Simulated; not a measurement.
# Electron–phonon scattering in CuMoPd in the AlB2 type

The plan: relax CuMoPd in the AlB2 type, check its phonons, and, if the lattice is stable, compute its Eliashberg function and ρ(T).

Main program and level: unnamed code; DFT LDA, scalar-relativistic, plane waves, PAW; PAW set soft_1.

Report form: the programs' logs are mostly left out.

The structure was built from a prototype and need not be the compound's stable phase.

## (1) Starting point

The structure is hexagonal, space group P-6m2 (No. 187). Conventional cell: a = 3.591 Å, b = 3.591 Å, c = 3.770 Å, α = 90.00°, β = 90.00°, γ = 120.00°. Mo has 6 Pd at 2.80 Å and 6 Cu at 2.80 Å nearest. Nearest to Cu lie 3 Pd at 2.07 Å and 6 Mo at 2.80 Å. Nearest to Pd lie 3 Cu at 2.07 Å and 6 Mo at 2.80 Å. Farther neighbours are not listed.

## (2) Rough relaxation

The start is far from rest, so a relaxation with loose thresholds does the first part.

input.yaml

```yaml
crystal:
  lattice:
    - [3.59092, 0.0, 0.0]
    - [-1.79546, 3.10983, 0.0]
    - [0.0, 0.0, 3.77047]
  atoms:
    - { symbol: Mo, position: [0.0, 0.0, 0.0] }
    - { symbol: Cu, position: [0.33333333, 0.66666667, 0.5] }
    - { symbol: Pd, position: [0.66666667, 0.33333333, 0.5] }
kpoints:
  mp_grid: { grid: [6, 6, 6] }
hamiltonian:
  xc: lda
  pseudopotentials: { kind: paw, paw: { folder: soft_1 }, xc_functional: pbe }
scf:
  occupations: { method: gaussian, width: 0.1 }
output:
  forces: true
  stress: true
  eigenvalues: true
relax:
  adjacent_minimum: "off"
  f_tol: 0.05
  max_steps: 80
  cell: { stress_tol: 0.5 }
```

Run with:

```
$ dft run input.yaml --threads 4 --pin off --max-ram 12288MiB --backend cpu --events-out ev --progress --plain --runs-dir out
```

Run time: 19 s. Hardware: 4 threads of Intel Xeon Platinum 8488C (Sapphire Rapids), shared host; peak memory 0.47 GiB; 70 s of CPU time.

The steps of the relaxation:

| step | energy less that of the first step (eV) | largest force component (eV/Å) | pressure (GPa) | volume (Å³) |
| --- | --- | --- | --- | --- |
| 1 | 0.0000 | 0.0000 | 30.14 | 42.11 |
| 2 | -1.1334 | 0.0000 | 5.54 | 44.92 |
| 3 | -1.8061 | 0.0000 | 0.29 | 44.63 |
| 4 | -2.4513 | 0.0000 | -1.96 | 43.74 |
| 5 | -3.1004 | 0.0000 | -2.75 | 42.56 |
| 6 | -3.7414 | 0.0000 | -1.70 | 41.16 |
| 7 | -4.2618 | 0.0000 | 2.36 | 39.60 |
| 8 | -4.4812 | 0.0000 | -7.83 | 40.48 |
| 9 | -4.5123 | 0.0000 | 0.65 | 39.29 |
| 10 | -4.5125 | 0.0000 | 0.01 | 39.38 |
| 11* | -4.5829 | 0.0000 | 2.98 | 39.38 |
| 12 | -4.5903 | 0.0000 | 0.53 | 39.76 |
| 13 | -4.5905 | 0.0000 | 0.05 | 39.83 |
| 14* | -4.5907 | 0.0000 | 0.05 | 39.83 |

Relaxation steps marked * repeat the geometry before them on a plane-wave basis chosen anew for their cell, so energy and pressure can jump there.

Forces are held to the 12 operations that the run works with; a distortion that breaks them can't arise in this run.

| cell as run | before | after | change |
| --- | --- | --- | --- |
| a (Å) | 3.591 | 4.235 | +17.9 % |
| b (Å) | 3.591 | 4.235 | +17.9 % |
| c (Å) | 3.770 | 2.564 | -32.0 % |
| volume (Å³/atom) | 14.04 | 13.28 | -5.4 % |

Final coordinates:

```xyz
3
Lattice="4.2353 0.0000 0.0000 -2.1177 3.6679 0.0000 0.0000 0.0000 2.5642" Properties=species:S:1:pos:R:3 pbc="T T T"
Mo    0.0000    0.0000    0.0000
Cu    0.0000    2.4453    1.2821
Pd    2.1177    1.2226    1.2821
```

Numbers from this step:

```
pressure          : 0.05378 GPa
volume per atom   : 13.28 Å³/atom
metallic on mesh  : yes
gap on the k-mesh : 0 eV
```

The largest force is now zero by symmetry and the largest stress component 0.078 GPa.

## (3) Relaxation

Lattice constant and positions set the bands and the force constants, so the cell is relaxed first.

input.yaml, the sections that differ from step 2:

```yaml
crystal:
  lattice:
    - [4.2353077332, 0.0, 0.0]
    - [-2.1176538666, 3.6678840898, 0.0]
    - [0.0, 0.0, 2.5642484484]
  atoms:
    - { symbol: Mo, position: [0.0, 0.0, 0.0] }
    - { symbol: Cu, position: [0.3333333333, 0.6666666667, 0.5] }
    - { symbol: Pd, position: [0.6666666667, 0.3333333333, 0.5] }
kpoints:
  mp_grid: { grid: [9, 9, 12] }
relax:
  adjacent_minimum: "off"
  f_tol: 0.005
  max_steps: 80
  cell: { stress_tol: 0.05 }
# hamiltonian, scf, output: as in step 2
```

It took 16 s on 4 threads; peak memory 0.55 GiB; 62 s of CPU time.

Relaxation path:

| step | energy less that of the first step (eV) | largest force component (eV/Å) | pressure (GPa) | volume (Å³) |
| --- | --- | --- | --- | --- |
| 1 | 0.0000 | 0.0000 | 1.06 | 39.83 |
| 2 | -0.0022 | 0.0000 | -0.58 | 40.08 |
| 3 | -0.0024 | 0.0000 | 0.05 | 39.98 |
| 4 | -0.0024 | 0.0000 | 0.00 | 39.99 |
| 5 | -0.0025 | 0.0000 | 0.00 | 39.99 |

The log counts 1 steps on a newly chosen plane-wave basis, not all of them marked here; energy and pressure can jump at such steps.

| conventional cell, symmetrised | before | after | change |
| --- | --- | --- | --- |
| a (Å) | 4.235 | 4.230 | -0.1 % |
| b (Å) | 4.235 | 4.230 | -0.1 % |
| c (Å) | 2.564 | 2.581 | +0.7 % |
| volume (Å³/atom) | 13.28 | 13.33 | +0.4 % |

Final coordinates:

```cif
data_structure
_symmetry_space_group_name_H-M 'P 1'
_symmetry_Int_Tables_number 1
_cell_length_a 4.2297
_cell_length_b 4.2297
_cell_length_c 2.5810
_cell_angle_alpha 90.000
_cell_angle_beta 90.000
_cell_angle_gamma 120.000
_cell_volume 39.99
loop_
_atom_site_label
_atom_site_type_symbol
_atom_site_fract_x
_atom_site_fract_y
_atom_site_fract_z
_atom_site_occupancy
Mo1 Mo 0.00000 0.00000 0.00000 1
Cu2 Cu 0.33333 0.66667 0.50000 1
Pd3 Pd 0.66667 0.33333 0.50000 1
```

Numbers from this step:

* pressure: 1.71e-4 GPa
* volume per atom: 13.33 Å³/atom

The largest force is now zero by symmetry and the largest stress component 0.0020 GPa.

## (4) Tight relaxation

No force is left; the cell is relaxed once more with another smearing and tight thresholds.

input.yaml, the sections that differ from step 3:

```yaml
crystal:
  lattice:
    - [4.2296853943, 0.0, 0.0]
    - [-2.1148426971, 3.6630150015, 0.0]
    - [0.0, 0.0, 2.580952545]
  atoms:
    - { symbol: Mo, position: [0.0, 0.0, 0.0] }
    - { symbol: Cu, position: [0.3333333333, 0.6666666667, 0.5] }
    - { symbol: Pd, position: [0.6666666667, 0.3333333333, 0.5] }
scf:
  occupations: { method: methfessel_paxton, width: 0.2 }
relax:
  adjacent_minimum: "off"
  f_tol: 0.001
  max_steps: 60
  cell: { stress_tol: 0.01 }
# kpoints, hamiltonian, output: as in step 3
```

Elapsed: 11 s, on 4 threads; peak memory 0.53 GiB; 42 s of CPU time.

Little changed from the start: no atom moved by 0.005 Å and no cell edge by 0.1 %.

Numbers from this step:

```yaml
pressure: -0.006111 GPa
```

The largest force is now zero by symmetry and the largest stress component 0.0071 GPa, small enough for phonons.

## (5) Phonons: q 2×2×2, k 4×4×6

Couplings are defined for a stable lattice alone, so phonons come first.

input.yaml

```yaml
crystal:
  lattice:
    - [4.230122626, 0.0, 0.0]
    - [-2.115061313, 3.6633936552, 0.0]
    - [0.0, 0.0, 2.5803552052]
  atoms:
    - { symbol: Mo, position: [0.0, 0.0, 0.0] }
    - { symbol: Cu, position: [0.3333333333, 0.6666666667, 0.5] }
    - { symbol: Pd, position: [0.6666666667, 0.3333333333, 0.5] }
kpoints:
  mp_grid: { grid: [4, 4, 6] }
hamiltonian:
  xc: lda
  pseudopotentials: { kind: paw, paw: { folder: soft_1 }, xc_functional: pbe }
scf:
  occupations: { method: methfessel_paxton, width: 0.2 }
output:
  eigenvalues: true
phonons:
  method: dfpt
  qmesh: [2, 2, 2]
  temperatures: { t_max: 1000, t_step: 50 }
  qpath:
    path:
      - [[0.0, 0.0, 0.0], [0.5, 0.0, 0.0], [0.33333333, 0.33333333, 0.0], [0.0, 0.0, 0.0], [0.0, 0.0, 0.5], [0.5, 0.0, 0.5], [0.33333333, 0.33333333, 0.5], [0.0, 0.0, 0.5]]
      - [[0.5, 0.0, 0.5], [0.5, 0.0, 0.0]]
      - [[0.33333333, 0.33333333, 0.5], [0.33333333, 0.33333333, 0.0]]
    npoints: 10
```

Elapsed: 24 s, on 4 threads; peak memory 0.6 GiB.

Numbers from this step:

- zero point energy: 0.1059 eV/cell
- share of imaginary modes in the plain interpolation between solved wavevectors: 0
- highest frequency, solved or plainly interpolated: 293.7 cm⁻¹
- Debye temperature (second moment): 371 K

Solved on the 2×2×2 mesh alone; all other wavevectors are interpolated. Phonon branches along the path, in cm⁻¹:

| point | branch 1 | branch 2 | branch 3 | branch 4 | branch 5 | branch 6 | branch 7 | branch 8 | branch 9 |
| --- | --- | --- | --- | --- | --- | --- | --- | --- | --- |
| Γ | 0 | 0 | 0 | 94 | 164 | 219 | 219 | 278 | 278 |
| halfway | 56 | 74 | 95 | 128 | 155 | 193 | 197 | 274 | 285 |
| M | 78 | 107 | 120 | 139 | 158 | 172 | 199 | 257 | 289 |
| halfway | 86 | 106 | 121 | 135 | 154 | 171 | 210 | 253 | 289 |
| K | 94 | 108 | 122 | 129 | 153 | 166 | 224 | 246 | 288 |
| halfway | 65 | 84 | 95 | 144 | 152 | 186 | 194 | 271 | 286 |
| Γ | 0 | 0 | 0 | 94 | 164 | 219 | 219 | 278 | 278 |
| halfway | 87 | 87 | 139 | 176 | 218 | 218 | 229 | 273 | 273 |
| A | 121 | 121 | 181 | 218 | 218 | 225 | 269 | 269 | 294 |
| halfway | 114 | 146 | 177 | 200 | 215 | 221 | 262 | 274 | 293 |
| L | 108 | 160 | 172 | 186 | 212 | 224 | 248 | 278 | 293 |
| halfway | 113 | 157 | 172 | 188 | 211 | 225 | 242 | 280 | 293 |
| H | 117 | 154 | 171 | 192 | 210 | 226 | 235 | 282 | 293 |
| halfway | 115 | 150 | 176 | 193 | 214 | 222 | 258 | 275 | 293 |
| A | 121 | 121 | 181 | 218 | 218 | 225 | 269 | 269 | 294 |
| jump to L | 108 | 160 | 172 | 186 | 212 | 224 | 248 | 278 | 293 |
| halfway | 117 | 134 | 150 | 182 | 184 | 197 | 232 | 252 | 284 |
| M | 78 | 107 | 120 | 139 | 158 | 172 | 199 | 257 | 289 |
| jump to H | 117 | 154 | 171 | 192 | 210 | 226 | 235 | 282 | 293 |
| halfway | 120 | 137 | 142 | 179 | 179 | 221 | 224 | 245 | 285 |
| K | 94 | 108 | 122 | 129 | 153 | 166 | 224 | 246 | 288 |

Lowest modes at the softest wavevector of the mesh. Modes at q = (0.000, 0.500, 0.000), with each element's share of the kinetic energy:

| mode | frequency (cm⁻¹) | Mo % | Cu % | Pd % |
| --- | --- | --- | --- | --- |
| 1 | 77.9 | 18 | 61 | 22 |
| 2 | 107.2 | 4 | 34 | 62 |
| 3 | 120.4 | 18 | 22 | 60 |
| 4 | 139.2 | 78 | 6 | 16 |
| 5 | 158.3 | 74 | 23 | 3 |
| 6 | 172.5 | 46 | 18 | 36 |

Displacements in mode 1 (77.9 cm⁻¹), the largest set to 1, in the home cell:
```
Mo1  0.00  0.00  0.44
Cu2  0.00  0.00 -1.00
Pd3  0.00  0.00  0.46
```

Displacements in mode 5 (158.3 cm⁻¹), the largest set to 1, in the home cell:
```
Mo1  1.00  0.00  0.00
Cu2 -0.69  0.00  0.00
Pd3 -0.21  0.00  0.00
```

Among the solved wavevectors the lowest mode, translations apart, is 77.9 cm⁻¹, so these are real on this k mesh.

## (6) Coupling and resistivity: q 2×2×2, k 4×4×6, scattering 8×8×12

The cheapest meshes give a first estimate and the cost of a run.

Changes to input.yaml since step 5:

```diff
@@ -28 +28,6 @@
     npoints: 10
+  electrical_resistivity:
+    mesh: [8, 8, 12]
+    temperatures: [20.0, 50.0, 77.0, 100.0, 150.0, 200.0, 300.0, 400.0, 600.0, 800.0]
+  superconductivity: { mesh: [8, 8, 12], eliashberg_equations: false }
+  electron_occupations: "off"
```

Run time: 55 s. Hardware: 4 threads; peak memory 0.7 GiB; 3.4 min of CPU time.

This step gave:

* resistivity at 300 K: 15.21 μΩ cm, mean of the axes
* coupling constant λ: 0.2702
* density of states at the Fermi level: 0.6698 states/eV a spin and cell
* log mean phonon energy ħω_log: 20.61 meV
* transport coupling constant λ_tr: 0.2273, 0.2273, 0.6071 (xx, yy, zz)
* Drude plasma energy: 3.701, 3.701, 7.676 eV (xx, yy, zz)
* resistivity times mean free path: 17.01, 17.01, 6.887 × 10⁻¹⁶ Ω m² (xx, yy, zz)
* second-moment phonon energy ħω₂: 22.23 meV

Some points of the scattering mesh along the symmetry lines, up to three branches each (those of largest λ), at most 39 rows; the frequencies are those of the scattering step, which can differ from the solved and plainly interpolated ones; single rows converge slowly. Mode couplings:

| q1 | q2 | q3 | branch | ħω (meV) | λ_q | half width (meV) |
| --- | --- | --- | --- | --- | --- | --- |
| 0.25 | 0.25 | 0 | 2 | 12.31 | 0.0435 | 0.0139 |
| 0.25 | 0.25 | 0 | 4 | 17.27 | 0.0627 | 0.0393 |
| 0.25 | 0.25 | 0 | 6 | 21.56 | 0.0343 | 0.0335 |
| 0 | 0 | 0.3333 | 4 | 25.16 | 0.128 | 0.171 |
| 0 | 0 | 0.3333 | 5 | 27.05 | 0.0832 | 0.128 |
| 0 | 0 | 0.3333 | 7 | 32.5 | 0.106 | 0.236 |
| 0.375 | 0 | 0.5 | 2 | 19.92 | 0.379 | 0.316 |
| 0.375 | 0 | 0.5 | 4 | 22.85 | 0.308 | 0.338 |
| 0.375 | 0 | 0.5 | 6 | 27.62 | 0.0368 | 0.0591 |
| 0.5 | 0 | 0.5 | 1 | 13.37 | 0.0385 | 0.0145 |
| 0.5 | 0 | 0.5 | 2 | 19.79 | 0.7 | 0.577 |
| 0.5 | 0 | 0.5 | 4 | 23.07 | 0.0409 | 0.0458 |
| 0.5 | 0 | 0 | 2 | 13.29 | 0.0442 | 0.0164 |
| 0.5 | 0 | 0 | 4 | 17.26 | 0.102 | 0.0638 |
| 0.5 | 0 | 0 | 5 | 19.62 | 0.0429 | 0.0348 |

By its own test the run is not converged in the mesh. λ = 0.270 and 15.2 μΩ cm at 300 K. The run's own test puts 78 % between its two finest meshes on the component of the resistivity at 300 K that moves most, so it is not converged. By the run's own test λ moves by 51 % between its two finest scattering meshes.

## (7) Coupling and resistivity: q 3×3×3, k 6×6×9, scattering 8×8×12

The next rung changes the q mesh, which sets the reach of the force constants and couplings; the k mesh of the density and its response.

Changes to input.yaml since step 6:

```diff
@@ -10,3 +10,3 @@
 kpoints:
-  mp_grid: { grid: [4, 4, 6] }
+  mp_grid: { grid: [6, 6, 9] }
 hamiltonian:
@@ -20,3 +20,3 @@
   method: dfpt
-  qmesh: [2, 2, 2]
+  qmesh: [3, 3, 3]
   temperatures: { t_max: 1000, t_step: 50 }
@@ -31,3 +31,2 @@
     temperatures: [20.0, 50.0, 77.0, 100.0, 150.0, 200.0, 300.0, 400.0, 600.0, 800.0]
-  superconductivity: { mesh: [8, 8, 12], eliashberg_equations: false }
-  electron_occupations: "off"
+  superconductivity: { mesh: [8, 8, 12] }
```

It took 8.2 min on 4 threads; peak memory 5.9 GiB; 32 min of CPU time.

This step gave:

```
zero point energy                                 : 0.1043 eV/cell
highest frequency, solved or plainly interpolated : 290.4 cm⁻¹
Debye temperature (second moment)                 : 366 K
resistivity at 300 K                              : 15.54 μΩ cm, mean of the axes
coupling constant λ                               : 0.2648
density of states at the Fermi level              : 0.6464 states/eV a spin and cell
log mean phonon energy ħω_log                     : 20.19 meV
transport coupling constant λ_tr                  : 0.2428, 0.2428, 0.4541 (xx, yy, zz)
Drude plasma energy                               : 3.789, 3.789, 7.782 eV (xx, yy, zz)
resistivity times mean free path                  : 16.15, 16.15, 6.983 × 10⁻¹⁶ Ω m² (xx, yy, zz)
second-moment phonon energy ħω₂                   : 22.34 meV
```

The Eliashberg function α²F has structure finer than the step of the table below, so its rows give means over 2 meV, whole bins alone (the curve runs from 0.141 to 35.8 meV). Peaks (meV: height): α²F 13.9: 0.117, 19.0: 0.157, 22.9: 0.358, 24.0: 0.360, 28.0: 0.224, 31.9: 0.139, 35.6: 0.0782; α²F tr 19.0: 0.168, 22.9: 0.427, 24.0: 0.450, 28.0: 0.489, 31.6: 0.229, 35.6: 0.115.

The Eliashberg function α²F by phonon energy; means over each step:

| phonon energy (meV) | α²F | α²F tr |
| --- | --- | --- |
| 2 | 3.9e-5 | 2.4e-5 |
| 4 | 5.5e-4 | 3.9e-4 |
| 6 | 0.00238 | 0.00191 |
| 8 | 0.00757 | 0.00717 |
| 10 | 0.0240 | 0.0242 |
| 12 | 0.0415 | 0.0404 |
| 14 | 0.0842 | 0.0765 |
| 16 | 0.0686 | 0.0681 |
| 18 | 0.0892 | 0.0856 |
| 20 | 0.127 | 0.130 |
| 22 | 0.230 | 0.246 |
| 24 | 0.256 | 0.293 |
| 26 | 0.0659 | 0.0563 |
| 28 | 0.137 | 0.273 |
| 30 | 0.0865 | 0.164 |
| 32 | 0.107 | 0.183 |
| 34 | 0.0559 | 0.0862 |

The self-energy step met imaginary modes, so this run fell back to plain Fourier phonons and is not comparable with runs that kept it. Some states were left unconverged by the eigensolver. By its own test the run is not converged in the mesh. λ = 0.265 and 15.5 μΩ cm at 300 K, against 0.270 and 15.2 in the run with q 2×2×2, k 4×4×6, scattering 8×8×12 (-2.0 % and +2.2 %). The run's own test puts 159 % between its two finest meshes on the component of the resistivity at 300 K that moves most, more than that change; on the next coarser mesh the mean ρ changes by +8.3 % between the two runs, against +2.2 % on the finest. By the run's own test λ moves by 40 % between its two finest scattering meshes.

## (8) Coupling and resistivity: scattering mesh 18×18×20

The next rung changes the scattering mesh, which samples the Fermi surface.

Changes to input.yaml since step 7:

```diff
@@ -29,4 +29,4 @@
   electrical_resistivity:
-    mesh: [8, 8, 12]
+    mesh: [18, 18, 20]
     temperatures: [20.0, 50.0, 77.0, 100.0, 150.0, 200.0, 300.0, 400.0, 600.0, 800.0]
-  superconductivity: { mesh: [8, 8, 12] }
+  superconductivity: { mesh: [18, 18, 20] }
```

Run time: 9.6 min. Hardware: 4 threads; peak memory 5.9 GiB; 37 min of CPU time.

This step gave:

```yaml
resistivity_at_300_k: 16.11 μΩ cm, mean of the axes
coupling_constant_lambda: 0.2565
density_of_states_at_the_fermi_level: 0.6306 states/eV a spin and cell
log_mean_phonon_energy_omega_log: 19.48 meV
transport_coupling_constant_lambda_tr: 0.2469, 0.2469, 0.4086 (xx, yy, zz)
drude_plasma_energy: 3.717, 3.717, 7.265 eV (xx, yy, zz)
resistivity_times_mean_free_path: 16.46, 16.46, 7.687 × 10⁻¹⁶ Ω m² (xx, yy, zz)
second_moment_phonon_energy_omega: 21.66 meV
```

Solved on the 3×3×3 mesh alone; all other wavevectors are interpolated. The phonon branches at the labelled points (cm⁻¹):

| point | branch 1 | branch 2 | branch 3 | branch 4 | branch 5 | branch 6 | branch 7 | branch 8 | branch 9 |
| --- | --- | --- | --- | --- | --- | --- | --- | --- | --- |
| Γ | 0 | 0 | 0 | 80 | 143 | 203 | 203 | 274 | 274 |
| halfway | 51 | 71 | 80 | 128 | 131 | 185 | 190 | 270 | 282 |
| M | 72 | 95 | 113 | 120 | 155 | 169 | 198 | 257 | 288 |
| halfway | 79 | 94 | 113 | 115 | 151 | 168 | 211 | 254 | 289 |
| K | 88 | 92 | 112 | 112 | 150 | 165 | 226 | 248 | 290 |
| halfway | 59 | 78 | 80 | 128 | 144 | 179 | 188 | 267 | 285 |
| Γ | 0 | 0 | 0 | 80 | 143 | 203 | 203 | 274 | 274 |
| halfway | 80 | 80 | 134 | 202 | 202 | 209 | 213 | 272 | 272 |
| A | 118 | 118 | 175 | 198 | 198 | 271 | 271 | 272 | 287 |
| halfway | 114 | 146 | 164 | 188 | 195 | 251 | 266 | 274 | 289 |
| L | 111 | 154 | 183 | 184 | 196 | 224 | 257 | 278 | 289 |
| halfway | 120 | 154 | 186 | 187 | 196 | 223 | 246 | 283 | 288 |
| H | 127 | 154 | 190 | 193 | 197 | 222 | 236 | 287 | 288 |
| halfway | 117 | 152 | 161 | 187 | 195 | 247 | 260 | 277 | 289 |
| A | 118 | 118 | 175 | 198 | 198 | 271 | 271 | 272 | 287 |
| jump to L | 111 | 154 | 183 | 184 | 196 | 224 | 257 | 278 | 289 |
| halfway | 118 | 130 | 168 | 169 | 177 | 193 | 223 | 254 | 283 |
| M | 72 | 95 | 113 | 120 | 155 | 169 | 198 | 257 | 288 |
| jump to H | 127 | 154 | 190 | 193 | 197 | 222 | 236 | 287 | 288 |
| halfway | 120 | 129 | 169 | 170 | 178 | 212 | 217 | 245 | 287 |
| K | 88 | 92 | 112 | 112 | 150 | 165 | 226 | 248 | 290 |

The self-energy step met imaginary modes, so this run fell back to plain Fourier phonons and is not comparable with runs that kept it. Some states were left unconverged by the eigensolver. By its own test the run is not converged in the mesh. λ = 0.257 and 16.1 μΩ cm at 300 K, against 0.265 and 15.5 in the run with q 3×3×3, k 6×6×9, scattering 8×8×12 (-3.1 % and +3.7 %). The run's own test puts 92 % between its two finest meshes on the component of the resistivity at 300 K that moves most, more than that change. By the run's own test λ moves by 12 % between its two finest scattering meshes.

[end of part 1 of 2]

[Logs are printed without paths, hosts, clocks, repeated set-up lines and the standing remarks that a program may print on its own settings, such as how far it seeks lower states.]

[Hosts, paths, dates, database ids (printed as entryN), source tags and the programs' standing remarks are cut or masked in the printed files.]
